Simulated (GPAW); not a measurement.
Records of electronic-structure calculations.

```xyz
5
Lattice="3.172 0.000 0.000 -1.586 2.747 0.000 0.000 0.000 20.958" Properties=species:S:1:pos:R:3 subject="W2COS MXene monolayer: work function by functional and basis" method="GPAW, PAW setups; slab in vacuum (and 2 further levels or steps)" program="GPAW 26.7.0" settings_of_one_run="mode pw, cutoff 500 eV, PBE, k mesh (12, 12), fermi-dirac smearing, smearing width 0.05 eV, nbands 160, dipole on, probe 5.8 Å, vac 8 Å" cost="10 runs, 37 min in all on 1 thread of Intel Xeon 6975P-C (Granite Rapids), shared host (the runs of this entry)" notes="The relaxation of atoms and cell ran in a fully periodic cell without the dipole layer, so the atoms of this polar layer felt a small spurious field. The layer’s cell and atoms come from the relaxation; spin-orbit coupling and temperature are left out." work_function_upper_and_lower_face="5.750 and 4.924 eV" dipole_along_the_normal="-0.0395 e Å"
S     0.000    1.831    8.000
W     1.586    0.916    9.656
C     0.000    0.000   10.776
W     0.000    1.831   11.849
O     1.586    0.916   12.958
```

[Logs are printed without paths, hosts, clocks, repeated set-up lines and the standing remarks that a program may print on its own settings, such as how far it seeks lower states.]

[Hosts, paths, dates, database ids (printed as entryN), source tags and the programs' standing remarks are cut or masked in the printed files.]
